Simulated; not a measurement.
## Lattice dynamics of NaCl (model cell, started as NiAs type)

How does NaCl (model cell, started as NiAs type) vibrate, and is this structure a minimum?

Main program and level: unnamed code; DFT PBEsol, scalar-relativistic, plane waves, PAW.

Most raw output is cut from this account.

The structure was built from a prototype and need not be the compound's stable phase.

**1. Starting point**

It takes space group P6_3/mmc (No. 194, hexagonal). The conventional cell has a = 3.882 Å, b = 3.882 Å, c = 6.211 Å, α = 90.00°, β = 90.00°, γ = 120.00°. Na has 6 Cl at 2.73 Å nearest. Nearest to Cl lie 6 Na at 2.73 Å. Farther neighbours and most contacts between anions are not listed.

**2. Relaxation**

Harmonic phonons are second derivatives at a point where the forces vanish, and they are wanted at zero stress, so atoms and cell are relaxed first.

input.yaml reads:

```yaml
crystal:
  lattice:
    - [3.88216, 0.0, 0.0]
    - [-1.94108, 3.36205, 0.0]
    - [0.0, 0.0, 6.21145]
  atoms:
    - { symbol: Na, position: [0.0, 0.0, 0.0] }
    - { symbol: Na, position: [0.0, 0.0, 0.5] }
    - { symbol: Cl, position: [0.333333, 0.666667, 0.25] }
    - { symbol: Cl, position: [0.666667, 0.333333, 0.75] }
kpoints:
  mp_grid: { grid: [6, 6, 4] }
hamiltonian:
  xc: pbesol
scf:
  occupations: { method: gaussian, width: 0.02 }
output:
  forces: true
  stress: true
  eigenvalues: true
  write_density: true
  write_potential: true
  elf: true
  volumetric_format: npy
relax:
  adjacent_minimum: "off"
  f_tol: 0.005
  max_steps: 80
  cell: { stress_tol: 0.05 }
```

The run is started by

```bash
$ dft run input.yaml --threads 4 --pin off --max-ram 7168MiB --backend cpu --events-out ev --progress --plain --runs-dir out
```

Wall time 4.8 s (4 threads of Arm Neoverse V2, shared host); peak memory 0.37 GiB.

Step by step:

```tsv
step	energy less that of the first step (eV)	largest force component (eV/Å)	pressure (GPa)	volume (Å³)
1	0.0000	0.0000	2.75	81.07
2	-0.0858	0.0000	1.09	84.98
3	-0.1049	0.0000	0.17	87.62
4	-0.1052	0.0000	0.01	88.11
5*	-0.1058	0.0000	0.03	88.11
6	-0.1058	0.0000	0.00	88.20
7*	-0.1058	0.0000	0.00	88.20
```

Relaxation steps marked * repeat the geometry before them on a plane-wave basis chosen anew for their cell, so energy and pressure can jump there.

Forces are held to the 24 operations that the run works with; a distortion that breaks them can't arise in this run.

```tsv
conventional cell, symmetrised	before	after	change
a (Å)	3.882	3.885	+0.1 %
b (Å)	3.882	3.885	+0.1 %
c (Å)	6.211	6.748	+8.6 %
volume (Å³/atom)	20.27	22.05	+8.8 %
```

This step gave:

```yaml
pressure: 0.001346 GPa
gap_on_the_k_mesh: 4.899 eV
volume_per_atom: 22.05 Å³
direct_gap_on_mesh: 4.899 eV
```

Valence density in the ac plane at fractional y = 1.000, with atoms of Na within 0.2 Å of it. It is the smooth field of the valence electrons, not physical close to the nuclei.

Ten steps, logarithmic in the rise over the least value, from '0' (0 e/Å³) to '9' (19 e/Å³), each cell a mean:
```
98510000000268
75200000000136
21000000000012
00000111100000
00000111110000
00001112110000
00000111110000
00000111110000
11000001000001
54200000000024
87410000000258
99510000000279
98510000000268
75200000000136
21000000000012
00000111100000
00000111110000
00001112110000
00000111110000
00000111110000
11000001000001
54200000000024
87410000000258
99510000000279
```
Columns run along a (3.9 Å), rows up along c (6.7 Å). Atoms in or near the plane, at fractional coordinates: Na at (0.00, 0.00), Na at (0.00, 0.50).

ELF in the ac plane at fractional y = 1.000, with atoms of Na within 0.2 Å of it. It is the smooth field of the valence electrons, not physical close to the nuclei.

Ten even steps from '_' (0.01) to '@' (0.79), each cell a mean:
```
==****::______________--##**
####==____..::--::..__..++##
==--____..++**##**==..__..--
______..==##%%%%%%##--______
______--**%%@@@@@@%%++::____
____..==##@@@@@@@@%%**--____
____..--##@@@@@@@@%%**::____
______..++%%@@@@%%##==..____
::..____::**######++..____::
##**::____::====--..____==**
++##**..______..______--##**
::++##::______________==##==
==****::______________--##**
####==____..::--::..__..++##
==--____..++**##**==..__..--
______..==##%%%%%%##--______
______--**%%@@@@@@%%++::____
____..==##@@@@@@@@%%**--____
____..--##@@@@@@@@%%**::____
______..++%%@@@@%%##==..____
::..____::**######++..____::
##**::____::====--..____==**
++##**..______..______--##**
::++##::______________==##==
```
Columns run along a (3.9 Å), rows up along c (6.7 Å). Atoms in or near the plane, at fractional coordinates: Na at (0.00, 0.00), Na at (0.00, 0.50).

Electrostatic potential energy in the ac plane at fractional y = 1.000, with atoms of Na within 0.2 Å of it. With pseudopotentials it is smooth inside the atoms' cores, unlike the true potential.

Ten even steps from '0' (-54 eV) to '9' (7 eV), each cell a mean:
```
01689999999840
35899999999874
88999999999988
99999999999999
99999999999999
99999999999999
99999999999999
99999999999999
88999999999998
56899999999976
02689999999851
00589999999830
01689999999840
35899999999874
88999999999988
99999999999999
99999999999999
99999999999999
99999999999999
99999999999999
88999999999998
56899999999976
02689999999851
00589999999830
```
Columns run along a (3.9 Å; values clipped at the 3rd and 97th percentile), rows up along c (6.7 Å). Atoms in or near the plane, at fractional coordinates: Na at (0.00, 0.00), Na at (0.00, 0.50).

In this step the volume went from 20.27 to 22.05 Å³/atom.

**3. Bringing the structure to rest**

The relaxation is repeated from its end on the same settings, as a check that it has come to rest.

input.yaml, the sections that differ from step 2:

```yaml
crystal:
  lattice:
    - [3.8849606516, 0.0, 0.0]
    - [-1.9424803258, 3.364474617, 0.0]
    - [0.0, 0.0, 6.7481349738]
  atoms:
    - { symbol: Na, position: [0.0, 0.0, 0.0] }
    - { symbol: Na, position: [0.0, 0.0, 0.5] }
    - { symbol: Cl, position: [0.3333333333, 0.6666666667, 0.25] }
    - { symbol: Cl, position: [0.6666666667, 0.3333333333, 0.75] }
output:
  forces: true
  stress: true
  eigenvalues: true
# kpoints, hamiltonian, scf, relax: as in step 2
```

Wall time 1.6 s (4 threads); peak memory 0.36 GiB; 4.8 s of CPU time.

Little changed from the start: no atom moved by 0.005 Å and no cell edge by 0.1 %.

This step gave:

```
pressure : 0.001349 GPa
```

In this step the volume went from 22.05 to 22.05 Å³/atom.

**4. Relaxing to small forces for the phonons**

Phonons need a cell at rest on their own settings, so the relaxation is repeated with tight tolerances on forces and stress on the k mesh and occupations of the first response run.

input.yaml: that of step 3 with these lines changed.

```diff
@@ -15,3 +15,3 @@
 scf:
-  occupations: { method: gaussian, width: 0.02 }
+  occupations: { method: fixed }
 output:
@@ -22,4 +22,4 @@
   adjacent_minimum: "off"
-  f_tol: 0.005
-  max_steps: 80
-  cell: { stress_tol: 0.05 }
+  f_tol: 0.001
+  max_steps: 60
+  cell: { stress_tol: 0.01 }
```

The job ended after 1.5 s (4 threads; peak memory 0.35 GiB).

Little changed from the start: no atom moved by 0.005 Å and no cell edge by 0.1 %.

Numbers from this step:

```
pressure : 0.001350 GPa
```

The forces vanish by symmetry and the pressure is 0.001 GPa, within the tolerances set. The cell now holds 22.05 Å³/atom.

**5. Phonons on a q mesh**

The mesh has a single point along some directions, so zone-edge points there are not solved. Linear response on a 2×2×1 q mesh gives force constants as far as a supercell of that size would.

input.yaml, the sections that differ from step 4:

```yaml
output:
  eigenvalues: true
phonons:
  method: dfpt
  dielectric: true
  rigid_motions: translations
  raman: true
  qmesh: [2, 2, 1]
  temperatures: { t_max: 1000, t_step: 50 }
  qpath:
    path:
      - [[0.0, 0.0, 0.0], [0.5, 0.0, 0.0], [0.33333333, 0.33333333, 0.0], [0.0, 0.0, 0.0], [0.0, 0.0, 0.5], [0.5, 0.0, 0.5], [0.33333333, 0.33333333, 0.5], [0.0, 0.0, 0.5]]
      - [[0.5, 0.0, 0.5], [0.5, 0.0, 0.0]]
      - [[0.33333333, 0.33333333, 0.5], [0.33333333, 0.33333333, 0.0]]
    npoints: 10
# crystal, kpoints, hamiltonian, scf: as in step 4
# relax: removed
```

Wall time 2.2 min (4 threads); peak memory 1.1 GiB.

This step gave:

| Property | Result |
| --- | --- |
| sum-rule residual before enforcement | 1.47e-4 eV/Å² |
| miss of the charge sum rule | 0.001030 e |
| estimated error of the dielectric tensor | 0.005159 |
| estimated error of the Born charges | 0.01015 e |
| point group | 6/mmm |
| highest optical mode at the zone centre (no LO-TO term) | 240.4 cm⁻¹ |
| lowest optical zone-centre mode | 110.5 cm⁻¹ |
| mean high-frequency dielectric constant | 2.564 |
| largest Born charge (third of the trace) | 1.092 e |
| mean static dielectric constant | 6.065 |
| top of the zone-centre spectrum with the field | 261.0 cm⁻¹ |
| lowest mode on the q mesh (acoustic modes at Γ apart) | 75.24 cm⁻¹ |
| highest frequency at a solved wavevector (no LO-TO term at Γ) | 240.4 cm⁻¹ |

Optical modes at the zone centre, without and with the macroscopic field of the longitudinal modes; each column is sorted by frequency, so a row need not hold one and the same mode. Modes with and without the field, by row:

```tsv
rank among optical modes	no field (cm⁻¹)	q along (1, 0, 0) (cm⁻¹)	q along (0, 0, 1) (cm⁻¹)
1	110.5	110.5	110.5
2	110.5	110.5	110.5
3	118.1	118.1	118.1
4	118.1	118.1	118.1
5	161.9	161.9	161.9
6	161.9	171.1	161.9
7	171.1	171.4	171.1
8	171.4	240.4	240.4
9	240.4	250.3	261
```

Born charge (rows field, columns displacement) (e), principal values of the symmetric part by kind of site:

```tsv
atom	atoms with these values	low	middle	high	mean
Na1	2	1.08	1.08	1.11	1.09
Cl3	2	-1.11	-1.08	-1.08	-1.09
```

In full for Na1:

```
1.08 0.00 0.00
0.00 1.08 0.00
0.00 0.00 1.11
```

High-frequency dielectric tensor:

```
2.57 0.00 0.00
0.00 2.57 0.00
0.00 0.00 2.56
```

Static dielectric tensor (ions relaxed, fixed cell):

```
6.13 0.00 0.00
0.00 6.13 0.00
0.00 0.00 5.94
```

Transverse modes. Lines of the infrared spectrum (strongest = 100):

```tsv
position (cm⁻¹)	lines merged	relative intensity
110	1	0.0
118	1	0.0
162	1	100
171	2	53
240	1	0.0
```

Activity x (w_L - w)^4 (n + 1)/w, 532 nm, 300 K; modes without the macroscopic field alone. Lines of the Raman spectrum (strongest = 100):

```tsv
position (cm⁻¹)	lines merged	relative intensity
110	1	100
118	1	0.0
162	1	0.0
171	2	0.0
240	1	0.0
```

Frequencies (cm⁻¹) solved at each irreducible wavevector; negative means imaginary. Frequencies by wavevector, by row:

```tsv
q in reciprocal lattice units	star	mode 1	mode 2	mode 3	mode 4	mode 10	mode 11	mode 12
0 0 0	1	0	0	0	110.5	171.1	171.4	240.4
0 -0.5 0	3	75.2	101	115.9	122.1	174.2	191	217.6
```

Symmetry leaves 2 wavevectors to solve. The lowest mode among them, the acoustic zeros apart, lies at q = (0, -0.5, 0) and is real, 75.2 cm⁻¹.

**6. Another isotope**

An isotope changes the mass and not the force constants, so no new electronic calculation is needed; the shifts show which modes move this element.

The same force constants with the mass of Cl changed from 35.450 to 36.966 u (phonopy, no LO-TO term). Both lists are sorted by frequency; levels can cross, so a row need not hold one and the same mode. Modes under 3 cm⁻¹ are left out. Isotope shifts, by row:

```tsv
q	rank	natural mass (cm⁻¹)	changed mass (cm⁻¹)
0 0 0	4	110.5	108.2
0 0 0	5	110.5	108.2
0 0 0	6	118.1	118.1
0 0 0	7	118.1	118.1
0 0 0	8	161.9	160.6
0 0 0	9	161.9	160.6
0 0 0	10	171.1	167.6
0 0 0	11	171.4	170
0 0 0	12	240.4	240.4
0 -0.5 0	1	75.24	74.41
0 -0.5 0	2	101	100
0 -0.5 0	3	115.9	113.5
0 -0.5 0	4	122.1	119.6
0 -0.5 0	5	127.9	127.9
0 -0.5 0	6	137.7	135.6
0 -0.5 0	7	138.6	138.4
0 -0.5 0	8	168	165.8
0 -0.5 0	9	169.3	166.3
0 -0.5 0	10	174.2	172.7
0 -0.5 0	11	191	190.4
0 -0.5 0	12	217.6	217.1
```

A mode of this element alone would shift by -2.07 %. The highest zone-centre frequency without the field goes from 240.4 to 240.4 cm⁻¹ (+0.0 %). The product of the frequency ratios over all optical modes at Γ is 0.916; the product rule, (m/m′)^(3k/2) (M′/M)^(3/2) with k = 2 such atoms and M the mass of the cell, gives 0.916.

**7. What came out**

```
space group after relaxation (within 0.01 Å)            : P6_3/mmc
volume per atom                                         : 22.1 Å³
gap on the k-mesh                                       : 4.90 eV
highest optical mode at the zone centre (no LO-TO term) : 240 cm⁻¹
top of the zone-centre spectrum with the field          : 261 cm⁻¹
lowest optical zone-centre mode                         : 111 cm⁻¹
mean high-frequency dielectric constant                 : 2.56
mean static dielectric constant                         : 6.06
largest Born charge (third of the trace)                : 1.09 e
lowest mode on the q mesh (acoustic modes at Γ apart)   : 75.2 cm⁻¹
imaginary modes on the 2×2×1 q mesh                     : none
```

The structure is a minimum as far as tested: no mode is imaginary at the 2 irreducible wavevectors of the 2×2×1 mesh, and the softest away from the acoustic zeros lies at 75 cm⁻¹. Without the field, the optical modes at Γ span 111 to 240 cm⁻¹. With the macroscopic field of the longitudinal modes the top of the zone-centre spectrum lies at 261 cm⁻¹, against 240 cm⁻¹ without it. Lattice motion raises the mean dielectric constant from 2.564 to 6.065. The strongest infrared line is at 162 cm⁻¹. Averaged over orientations, the strongest Raman line at 532 nm and 300 K is at 110 cm⁻¹. The q mesh is too sparse to interpolate, so only the solved wavevectors are given. The program warns that the interpolation holds no quadrupole term, so branches close to Γ can be off in this crystal. The starting cell was built on a prototype and not taken from a measurement, so the phase need not exist. These are harmonic frequencies at zero temperature: anharmonic shifts, linewidths and thermal expansion are left out.

[Logs are printed without paths, hosts, clocks, repeated set-up lines and the standing remarks that a program may print on its own settings, such as how far it seeks lower states.]

[Hosts, paths, dates, database ids (printed as entryN), source tags and the programs' standing remarks are cut or masked in the printed files.]
